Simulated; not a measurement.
# I(V) of Pb(100) / 4 layers LiCl / Pb(100)

Wanted: I(V), the biased transmission and the potential profile of Pb(100) / 4 layers LiCl / Pb(100).

Method: plane-wave DFT, PBE+D3(BJ), PAW files; relaxation of a short slab with its lowest layers held; PAW set soft_1, in the first sound run; inputs show where later runs differ.

## Step 1: Starting point

The cell holds 16 atoms: 8 Pb, 4 Cl and 4 Li. Its edges and angles: a = 3.501 Å, b = 3.501 Å, c = 43.626 Å, α = 90.0°, β = 90.0°, γ = 90.0°. It derives from LiCl and Pb. Vacuum lies along c.

Coordinates:

```cif
data_structure
_symmetry_space_group_name_H-M 'P 1'
_symmetry_Int_Tables_number 1
_cell_length_a 3.5007
_cell_length_b 3.5007
_cell_length_c 43.6259
_cell_angle_alpha 90.000
_cell_angle_beta 90.000
_cell_angle_gamma 90.000
_cell_volume 534.64
loop_
_atom_site_label
_atom_site_type_symbol
_atom_site_fract_x
_atom_site_fract_y
_atom_site_fract_z
_atom_site_occupancy
Pb1 Pb 0.50000 0.50000 0.13753 1
Pb2 Pb 0.00000 0.00000 0.19427 1
Pb3 Pb 0.50000 0.50000 0.25102 1
Pb4 Pb 0.00000 0.00000 0.30776 1
Cl5 Cl 0.00000 0.00000 0.37423 1
Li6 Li 0.50000 0.50000 0.37423 1
Cl7 Cl 0.50000 0.50000 0.43516 1
Li8 Li 0.00000 0.00000 0.43516 1
Cl9 Cl 0.00000 0.00000 0.49608 1
Li10 Li 0.50000 0.50000 0.49608 1
Cl11 Cl 0.50000 0.50000 0.55700 1
Li12 Li 0.00000 0.00000 0.55700 1
Pb13 Pb 0.50000 0.50000 0.62348 1
Pb14 Pb 0.00000 0.00000 0.68022 1
Pb15 Pb 0.50000 0.50000 0.73696 1
Pb16 Pb 0.00000 0.00000 0.79370 1
```

## Step 2: Relaxing the junction's middle

The distances at the junction aren't known in advance. A short slab of four layers a side finds them cheaply; its lowest layers are held. D3(BJ) dispersion is added in case the barrier binds weakly; it also acts between the metal's atoms, where it tends to overbind.

Input file input.yaml:

```yaml
crystal:
  lattice:
    - [3.5007442523, 0.0, 0.0]
    - [0.0, 3.5007442523, 0.0]
    - [0.0, 0.0, 43.6259295306]
  atoms:
    - { symbol: Pb, position: [0.5, 0.5, 0.1375328862] }
    - { symbol: Pb, position: [0.0, 0.0, 0.1942743706] }
    - { symbol: Pb, position: [0.5, 0.5, 0.251015855] }
    - { symbol: Pb, position: [0.0, 0.0, 0.3077573394] }
    - { symbol: Cl, position: [0.0, 0.0, 0.3742315677] }
    - { symbol: Li, position: [0.5, 0.5, 0.3742315677] }
    - { symbol: Cl, position: [0.5, 0.5, 0.4351550415] }
    - { symbol: Li, position: [0.0, 0.0, 0.4351550415] }
    - { symbol: Cl, position: [0.0, 0.0, 0.4960785154] }
    - { symbol: Li, position: [0.5, 0.5, 0.4960785154] }
    - { symbol: Cl, position: [0.5, 0.5, 0.5570019892] }
    - { symbol: Li, position: [0.0, 0.0, 0.5570019892] }
    - { symbol: Pb, position: [0.5, 0.5, 0.6234762175] }
    - { symbol: Pb, position: [0.0, 0.0, 0.6802177019] }
    - { symbol: Pb, position: [0.5, 0.5, 0.7369591863] }
    - { symbol: Pb, position: [0.0, 0.0, 0.7937006708] }
kpoints:
  mp_grid: { grid: [7, 7, 1] }
hamiltonian:
  xc: pbe
  dispersion: d3bj
  pseudopotentials: { kind: paw, paw: { folder: soft_1 } }
scf:
  occupations: { method: fermi_dirac, width: 0.1 }
relax:
  f_tol: 0.03
  max_steps: 80
  constraints: [{ sites: [0, 1] }]
output:
  write_potential: true
  write_density: true
  volumetric_format: npy
```

On the command line:

```sh
> dft run input.yaml --threads 4 --pin off --max-ram 15360MiB --backend cpu --events-out ev --progress --plain --runs-dir out
```

Numbers of over 12 decimals in the logs are rounded to 6 here.

What it wrote:

```text
Warning: crystal.symmetry: narrowed to the stabiliser of the relax constraints — unitary ops 16 → 8; lowered at sites 0, 1, 14, 15 (the operations that carried what is held of a site onto what its image site leaves free; the constrained walk keeps no symmetry that its constraints do not admit)
Engine: dft, aarch64-unknown-linux-gnu
Pseudopotentials: kind: paw
Pseudopotential: Pb, paw, valence charge 14, recommended cutoff 420 eV (normal), soft_1/Pb.paw
Pseudopotential: Cl, paw, valence charge 7, recommended cutoff 420 eV (normal), soft_1/Cl.paw
Pseudopotential: Li, paw, valence charge 3, recommended cutoff 420 eV (normal), soft_1/Li.paw
Functional definition: PBE
  parameter kappa = 0.804
  parameter beta = 0.066725
  exchange = pbe_x(kappa = kappa, mu = beta*pi^2/3)
  correlation = pbe_c(beta = beta)
Crystal: 16 atoms, lattice volume = 534.645 Å³
Basis set: ecut = 420 eV, 10381 PW (Γ), exchange–correlation on 48×48×600 points (8 copies of the dense FFT grid, shifted against one another)
Bands: 92, of which v1, the nominal top of the filled ones, is band 76 counted from 1 (75 counted from 0)
Symmetry: 8 space group operations
k-points: 10 of 49
Non-local potential: Pb, projectors of the file, l = 0: 2, l = 1: 2, l = 2: 2, l = 3: 1
Non-local potential: Cl, projectors of the file, l = 0: 2, l = 1: 2, l = 2: 1
Non-local potential: Li, projectors of the file, l = 0: 3, l = 1: 2, l = 2: 1
PAW form: soft (Blöchl's): semilocal exchange-correlation on the pseudo side does not see the compensation charge
PAW one-centre angular grid: Pb, 590 points (default); XC on 64 Gauss nodes
PAW one-centre angular grid: Cl, 110 points (default); XC on 64 Gauss nodes
PAW one-centre angular grid: Li, 110 points (default); XC on 96 Gauss nodes
Initial density: superposition of atomic densities (neutral atoms: chi_scale 0, normalization atom)
Initial wavefunctions: pseudopotential atomic-orbital guess
Functional: x = pbe(κ = 0.804, μ = 0.219515), c = pbe(β = 0.066725)
iter 1 solved again at ethr=1.89e-3 eV; its pass at ethr=3.10e-3 eV (dr2=2.87e0 eV) is discarded
SCF iter   1: F=—  HF=-100425.402729 eV  |F-HF|=—  |Δ(HF+E_count)|=         —  Δρ=1.31e-2  dr2=3.06e0  ethr=1.89e-3  ⟨swp⟩=1.1  Hψ=6238  notcnv=0
preconditioner: auto → LDOS  [metal: Δε(μ)=0.101 eV  Ē_g=15.004 eV  σ=0.100 eV  W_gap=0.24  n_scr=98 (ndim 8)  ℏωp=19.3 eV  f_vac=0.259  D(μ)=4.17/eV (n_scr^D=16)  β→1.0]
SCF iter   2: F=—  HF=-100425.168087 eV  |F-HF|=—  |Δ(HF+E_count)|=   2.35e-1  Δρ=1.09e-2  dr2=1.26e0  ethr=1.89e-3  ⟨swp⟩=5.2  Hψ=2922  notcnv=0  defer=24
SCF iter   3: F=—  HF=-100424.882815 eV  |F-HF|=—  |Δ(HF+E_count)|=   2.85e-1  Δρ=1.96e-3  dr2=4.23e-2  ethr=8.32e-4  ⟨swp⟩=3.1  Hψ=1917  notcnv=0  defer=31
SCF iter   4: F=—  HF=-100424.879984 eV  |F-HF|=—  |Δ(HF+E_count)|=   2.83e-3  Δρ=8.26e-4  dr2=9.36e-3  ethr=2.78e-5  ⟨swp⟩=2.7  Hψ=1684  notcnv=0  defer=27
SCF iter   5: F=—  HF=-100424.877983 eV  |F-HF|=—  |Δ(HF+E_count)|=   2.00e-3  Δρ=2.75e-4  dr2=1.10e-3  ethr=6.16e-6  ⟨swp⟩=3.0  Hψ=1542  notcnv=0  defer=27
SCF iter   6: F=—  HF=-100424.877788 eV  |F-HF|=—  |Δ(HF+E_count)|=   1.95e-4  Δρ=9.17e-5  dr2=7.15e-5  ethr=7.26e-7  ⟨swp⟩=2.7  Hψ=1210  notcnv=0  defer=27
SCF iter   7: F=-100424.877799 eV  HF=-100424.877799 eV  |F-HF|=4.45e-7  |Δ(HF+E_count)|=   1.05e-5  Δρ=3.24e-5  dr2=8.44e-6  ethr=1.48e-8  ⟨swp⟩=12.8  Hψ=9187  notcnv=0
SCF 1 converged in 7 iterations: F = -100424.877799 eV  dr2 = 8.44e-6
  greatest PAW one-centre occupation: 1.000 electrons in one spin orbital (limit 2), on the Li atom at site 5 (counted from 0), in its partial waves of l = 0
relax step   1: F+E_penalty+E_count = -100424.87779915 eV  Δ(F+E_penalty+E_count) = +0.000e0 eV  max|allowed force component| = 1.008e0 eV/Å  Δτ_max = 0.0000 Å  (7 SCF iters, dr2 threshold 2.25e-5 eV, accepted)
Initial density: handed on by an earlier stage of this run
Initial wavefunctions: those handed on with the density
iter 1 solved again at ethr=1.71e-4 eV; its pass at ethr=3.10e-3 eV (dr2=2.60e-1 eV) is discarded
SCF iter   1: F=—  HF=-100425.270721 eV  |F-HF|=—  |Δ(HF+E_count)|=         —  Δρ=2.94e-3  dr2=2.65e-1  ethr=1.71e-4  ⟨swp⟩=1.1  Hψ=3486  notcnv=0  defer=15
preconditioner: auto → LDOS  [metal: Δε(μ)=0.164 eV  Ē_g=15.047 eV  σ=0.100 eV  W_gap=0.39  n_scr=98 (ndim 8)  ℏωp=19.3 eV  f_vac=0.261  D(μ)=3.95/eV (n_scr^D=16)  β→1.0]
SCF iter   2: F=—  HF=-100425.305380 eV  |F-HF|=—  |Δ(HF+E_count)|=   3.47e-2  Δρ=4.04e-3  dr2=3.72e-1  ethr=1.71e-4  ⟨swp⟩=3.9  Hψ=2991  notcnv=0  defer=27
SCF iter   3: F=—  HF=-100425.216459 eV  |F-HF|=—  |Δ(HF+E_count)|=   8.89e-2  Δρ=8.91e-4  dr2=1.54e-2  ethr=1.71e-4  ⟨swp⟩=2.3  Hψ=1269  notcnv=0  defer=24
SCF iter   4: F=—  HF=-100425.214039 eV  |F-HF|=—  |Δ(HF+E_count)|=   2.42e-3  Δρ=2.86e-4  dr2=1.30e-3  ethr=1.01e-5  ⟨swp⟩=2.3  Hψ=1094  notcnv=0  defer=24
SCF iter   5: F=—  HF=-100425.213766 eV  |F-HF|=—  |Δ(HF+E_count)|=   2.74e-4  Δρ=1.06e-4  dr2=2.20e-4  ethr=8.55e-7  ⟨swp⟩=3.0  Hψ=1702  notcnv=0  defer=24
SCF iter   6: F=-100425.213725 eV  HF=-100425.213743 eV  |F-HF|=1.80e-5  |Δ(HF+E_count)|=   2.28e-5  Δρ=3.64e-5  dr2=2.81e-5  ethr=4.18e-8  ⟨swp⟩=11.3  Hψ=8147  notcnv=0
SCF 2 converged in 6 iterations: F = -100425.213725 eV  dr2 = 2.81e-5
  greatest PAW one-centre occupation: 1.000 electrons in one spin orbital (limit 2), on the Li atom at site 11 (counted from 0), in its partial waves of l = 0
relax step   2: F+E_penalty+E_count = -100425.21372492 eV  Δ(F+E_penalty+E_count) = -3.359e-1 eV  max|allowed force component| = 2.295e-1 eV/Å  Δτ_max = 0.1923 Å  (6 SCF iters, dr2 threshold 6.35e-5 eV, accepted)
SCF iter   1: F=—  HF=-100425.304984 eV  |F-HF|=—  |Δ(HF+E_count)|=         —  Δρ=2.37e-3  dr2=9.09e-2  ethr=2.00e-3  ⟨swp⟩=6.2  Hψ=2574  notcnv=0  defer=10
preconditioner: auto → LDOS  [metal: Δε(μ)=0.151 eV  Ē_g=15.004 eV  σ=0.100 eV  W_gap=0.36  n_scr=98 (ndim 8)  ℏωp=19.3 eV  f_vac=0.259  D(μ)=4.07/eV (n_scr^D=16)  β→1.0]
SCF iter   2: F=—  HF=-100425.314921 eV  |F-HF|=—  |Δ(HF+E_count)|=   9.94e-3  Δρ=1.94e-3  dr2=6.90e-2  ethr=5.98e-5  ⟨swp⟩=3.1  Hψ=2105  notcnv=0  defer=25
SCF iter   3: F=—  HF=-100425.299599 eV  |F-HF|=—  |Δ(HF+E_count)|=   1.53e-2  Δρ=5.18e-4  dr2=6.62e-3  ethr=4.54e-5  ⟨swp⟩=3.0  Hψ=1306  notcnv=0  defer=25
SCF iter   4: F=—  HF=-100425.298317 eV  |F-HF|=—  |Δ(HF+E_count)|=   1.28e-3  Δρ=1.84e-4  dr2=3.75e-4  ethr=4.35e-6  ⟨swp⟩=2.2  Hψ=1191  notcnv=0  defer=17
SCF iter   5: F=—  HF=-100425.298229 eV  |F-HF|=—  |Δ(HF+E_count)|=   8.85e-5  Δρ=5.42e-5  dr2=2.72e-5  ethr=2.46e-7  ⟨swp⟩=2.9  Hψ=1273  notcnv=0  defer=17
SCF iter   6: F=—  HF=-100425.298238 eV  |F-HF|=—  |Δ(HF+E_count)|=   8.84e-6  Δρ=2.55e-5  dr2=1.11e-5  ethr=1.79e-8  ⟨swp⟩=2.5  Hψ=1620  notcnv=0  defer=17
SCF iter   7: F=-100425.298237 eV  HF=-100425.298237 eV  |F-HF|=1.22e-7  |Δ(HF+E_count)|=   1.16e-7  Δρ=7.62e-6  dr2=5.91e-7  ethr=2.17e-9  ⟨swp⟩=10.0  Hψ=7624  notcnv=0
SCF 3 converged in 7 iterations: F = -100425.298237 eV  dr2 = 5.91e-7
relax step   3: F+E_penalty+E_count = -100425.29823728 eV  Δ(F+E_penalty+E_count) = -8.451e-2 eV  max|allowed force component| = 1.235e-1 eV/Å  Δτ_max = 0.1903 Å  (7 SCF iters, dr2 threshold 3.29e-6 eV, accepted)
[... from here on, the SCF cycles and remarks between the steps are left out ...]
relax step   4: F+E_penalty+E_count = -100425.32804159 eV  Δ(F+E_penalty+E_count) = -2.980e-2 eV  max|allowed force component| = 1.249e-1 eV/Å  Δτ_max = 0.2000 Å  (7 SCF iters, dr2 threshold 9.54e-7 eV, accepted)
relax step   5: F+E_penalty+E_count = -100425.35311762 eV  Δ(F+E_penalty+E_count) = -2.508e-2 eV  max|allowed force component| = 6.817e-2 eV/Å  Δτ_max = 0.1952 Å  (7 SCF iters, dr2 threshold 4.52e-6 eV, accepted)
relax step   6: F+E_penalty+E_count = -100425.37175105 eV  Δ(F+E_penalty+E_count) = -1.863e-2 eV  max|allowed force component| = 2.477e-2 eV/Å  Δτ_max = 0.1956 Å  (7 SCF iters, dr2 threshold 1.38e-6 eV, accepted)
relax step   7: F+E_penalty+E_count = -100425.37175133 eV  Δ(F+E_penalty+E_count) = -2.799e-7 eV  max|allowed force component| = 2.489e-2 eV/Å  Δτ_max = 0.0000 Å  (4 SCF iters, accepted)
relax step   8: F+E_penalty+E_count = -100425.38285968 eV  Δ(F+E_penalty+E_count) = -1.111e-2 eV  max|allowed force component| = 2.262e-2 eV/Å  Δτ_max = 0.1951 Å  (8 SCF iters, accepted)
relax step   9: F+E_penalty+E_count = -100425.38893058 eV  Δ(F+E_penalty+E_count) = -6.071e-3 eV  max|allowed force component| = 2.261e-2 eV/Å  Δτ_max = 0.1960 Å  (9 SCF iters, accepted)
relax step  10: F+E_penalty+E_count = -100425.38978123 eV  Δ(F+E_penalty+E_count) = -8.507e-4 eV  max|allowed force component| = 3.968e-2 eV/Å  Δτ_max = 0.1433 Å  (8 SCF iters, accepted)
relax step  11: F+E_penalty+E_count = -100425.38994651 eV  Δ(F+E_penalty+E_count) = -1.653e-4 eV  max|allowed force component| = 2.252e-2 eV/Å  Δτ_max = 0.0325 Å  (5 SCF iters, dr2 threshold 1.57e-6 eV, accepted)
iter 1 solved again at ethr=7.94e-10 eV; its pass at ethr=3.10e-3 eV (dr2=1.21e-6 eV) is discarded
SCF iter   1: F=—  HF=-100425.389966 eV  |F-HF|=—  |Δ(HF+E_count)|=         —  Δρ=8.25e-6  dr2=1.21e-6  ethr=7.94e-10  ⟨swp⟩=1.0  Hψ=2200  notcnv=0  defer=31
preconditioner: auto → LDOS  [metal: Δε(μ)=0.214 eV  Ē_g=14.954 eV  σ=0.100 eV  W_gap=0.49  n_scr=98 (ndim 8)  ℏωp=19.3 eV  f_vac=0.242  D(μ)=3.83/eV (n_scr^D=14)  β→1.0]
SCF iter   2: F=—  HF=-100425.389947 eV  |F-HF|=—  |Δ(HF+E_count)|=   1.81e-5  Δρ=5.83e-6  dr2=6.77e-7  ethr=7.94e-10  ⟨swp⟩=3.0  Hψ=1729  notcnv=0  defer=31
SCF iter   3: F=—  HF=-100425.389947 eV  |F-HF|=—  |Δ(HF+E_count)|=   6.10e-8  Δρ=3.32e-6  dr2=2.26e-7  ethr=4.45e-10  ⟨swp⟩=3.0  Hψ=1280  notcnv=0  defer=31
SCF iter   4: F=-100425.389947 eV  HF=-100425.389947 eV  |F-HF|=3.19e-8  |Δ(HF+E_count)|=   2.48e-8  Δρ=1.43e-6  dr2=4.06e-8  ethr=6.58e-11  ⟨swp⟩=10.0  Hψ=5914  notcnv=0
SCF 12 converged in 4 iterations: F = -100425.389947 eV  dr2 = 4.06e-8
relax step  12: F+E_penalty+E_count = -100425.38994733 eV  Δ(F+E_penalty+E_count) = -8.197e-7 eV  max|allowed force component| = 2.266e-2 eV/Å  Δτ_max = 0.0000 Å  (4 SCF iters, accepted)
NSCF: frozen V_eff on 10 k-points
the band table was solved once a step of the walk had ended and its energy, with any forces and stress, was formed, with the checks that follow a solve (4666 applications of the Hamiltonian). They found nothing against the state; the energy, forces and stress were not computed again (output.eigenvalues in the input reference)
WARN: The output density's exchange-correlation potential varies sharply where the density is thin. Do not read a vacuum level from v_tot or v_xc, or from such a field of the output density. On a cell that repeats whose density bears no net charge and no dipole along the vacuum's axis use v_es (v_loc + v_h of the components); under efield.dipole_correction with no amplitude use v_es + v_field, which holds any externa [...]
SCF converged after 4 iterations
Free energy (F): -100425.389947 eV
Harris-Foulkes:  -100425.389947 eV  (|F-HF|=3.19e-8)
Internal energy: -100425.259471 eV  (E = F + TS)
E sigma→0 (E₀):  -100425.324709 eV
Entropy (-TS):   -0.130476 eV (-8.155 meV/atom)
Fermi energy:    5.435125 eV
--- Per-component energies (eV) ---
  E_band       = -1336.600299
  E_kinetic    = 3023.376413
  E_local      = -65599.615903  (includes V_loc(G=0)·N_el)
  E_nonlocal   = 2487.313724
  E_hartree    = 31304.398440
  E_xc         = -2113.834259
  E_vxc        = -1618.134167  (∫ρ·V_xc dr)
  E_paw        = -85877.925804  (= ΣΔE_a)
  E_vpaw       = -2238.333568  (= ΣTr[D̂ρ^β])
  E_aug_tail   = 0.001427  (compensation charges beyond the density's cutoff)
  E_ewald      = 16355.452724
  E_disp       = -4.426233  (pairwise vdW)
  E_smearing   = -0.130476  (= −TS)
  E_closure    = -0.000000  (closes the sum)
  Σ components = -100425.389947   (vs F -100425.389947, Δ=0.00e0)
--- Forces (eV/Å), atoms counted from 1 ---
  atom   1  Pb     0.00000000    -0.00000000     0.09168808
  atom   2  Pb    -0.00000000     0.00000000    -0.08704004
  atom   3  Pb    -0.00000000     0.00000000    -0.00749134
  atom   4  Pb     0.00000000     0.00000000     0.00634680
  atom   5  Cl     0.00000000     0.00000000     0.00832337
  atom   6  Li     0.00000000     0.00000000     0.00119970
  atom   7  Cl    -0.00000000     0.00000000    -0.01917610
  atom   8  Li    -0.00000000    -0.00000000    -0.00287797
  atom   9  Cl     0.00000000     0.00000000     0.02266488
  atom  10  Li    -0.00000000    -0.00000000    -0.00316623
  atom  11  Cl    -0.00000000     0.00000000    -0.01105309
  atom  12  Li    -0.00000000     0.00000000    -0.00358280
  atom  13  Pb     0.00000000    -0.00000000     0.02184216
  atom  14  Pb    -0.00000000     0.00000000    -0.00948335
  atom  15  Pb     0.00000000    -0.00000000     0.01255753
  atom  16  Pb    -0.00000000    -0.00000000    -0.02081961
  max |Σ_I F_I| component: 6.80e-5 eV/Å
--- Band table (eV; the first three rows and the last of 10) ---
  k-point 0: bands = [... 72 lower, 7.1181, 7.1608, 7.8453, 7.8453, 7.8575, 7.8575, 8.5043, 8.6920, ... 12 higher]
  k-point 1: bands = [... 72 lower, 5.8787, 5.8862, 6.3475, 6.3621, 7.6966, 7.7242, 8.1401, 8.1517, ... 12 higher]
  k-point 2: bands = [... 72 lower, 4.2650, 4.2728, 4.7027, 4.7034, 6.5086, 6.5328, 6.6139, 6.6618, ... 12 higher]
  k-point 9: bands = [... 72 lower, 3.5235, 3.5557, 3.6096, 3.6295, 4.5011, 4.5039, 5.2440, 5.2700, ... 12 higher]
--- Relaxed structure (12 steps of the walk, 12 accepted, 0 SCFs on fresh bases) ---
  F+E_penalty+E_count = -100425.38994733 eV   max|allowed force component| = 2.266e-2 eV/Å
  atoms:
    - { symbol: Pb, position: [0.500000, 0.500000, 0.137533] }
    - { symbol: Pb, position: [0.0, 0.0, 0.194274] }
    - { symbol: Pb, position: [0.500000, 0.500000, 0.254758] }
    - { symbol: Pb, position: [5.971479217658268e-18, 0, 0.310224] }
    - { symbol: Cl, position: [4.548653901067935e-17, 0.0, 0.393018] }
    - { symbol: Li, position: [0.500000, 0.500000, 0.396462] }
    - { symbol: Cl, position: [0.500000, 0.500000, 0.452887] }
    - { symbol: Li, position: [3.92982841067656e-17, 0.0, 0.451386] }
    - { symbol: Cl, position: [3.53672941517752e-17, 0, 0.510686] }
    - { symbol: Li, position: [0.500000, 0.500000, 0.512241] }
    - { symbol: Cl, position: [0.500000, 0.500000, 0.570511] }
    - { symbol: Li, position: [2.4547768052014423e-17, 0, 0.567141] }
    - { symbol: Pb, position: [0.500000, 0.500000, 0.652867] }
    - { symbol: Pb, position: [6.866838648936915e-17, 0, 0.708579] }
    - { symbol: Pb, position: [0.500000, 0.500000, 0.769248] }
    - { symbol: Pb, position: [7.526948385915829e-17, 0, 0.824788] }
```

The job ended after 3.1 min (4 threads of Arm Neoverse V1, shared host; peak memory 1.3 GiB).

The steps of the relaxation:

| step | energy less that of the first step (eV) | largest force component (eV/Å) |
| --- | --- | --- |
| 1 | 0.0000 | 1.0082 |
| 2 | -0.3359 | 0.2295 |
| 3 | -0.4204 | 0.1235 |
| 4 | -0.4502 | 0.1249 |
| 5 | -0.4753 | 0.0682 |
| 6 | -0.4940 | 0.0248 |
| 7 | -0.4940 | 0.0249 |
| 8 | -0.5051 | 0.0226 |
| 9 | -0.5111 | 0.0226 |
| 10 | -0.5120 | 0.0397 |
| 11 | -0.5121 | 0.0225 |
| 12 | -0.5121 | 0.0227 |

The atoms that moved most (Å):

| atom | dx | dy | dz | length |
| --- | --- | --- | --- | --- |
| Pb15 | 0.000 | 0.000 | 1.409 | 1.409 |
| Pb16 | 0.000 | 0.000 | 1.356 | 1.356 |
| Pb13 | 0.000 | 0.000 | 1.282 | 1.282 |
| Pb14 | 0.000 | 0.000 | 1.237 | 1.237 |
| Li6 | 0.000 | 0.000 | 0.970 | 0.970 |
| Cl5 | 0.000 | 0.000 | 0.820 | 0.820 |
| Cl7 | 0.000 | 0.000 | 0.774 | 0.774 |
| Li8 | 0.000 | 0.000 | 0.708 | 0.708 |

Numbers from this step:

```
free energy             : -100425.3899 eV
energy at zero smearing : -100425.3247 eV
Fermi energy            : 5.435 eV
```

The largest force component on a free atom ends at 0.023 eV/Å, under the tolerance of 0.03, after 12 steps.

(Continued in part 2 of 2.)

[Logs are printed without paths, hosts, clocks, repeated set-up lines and the standing remarks that a program may print on its own settings, such as how far it seeks lower states.]

[Hosts, paths, dates, database ids (printed as entryN), source tags and the programs' standing remarks are cut or masked in the printed files.]
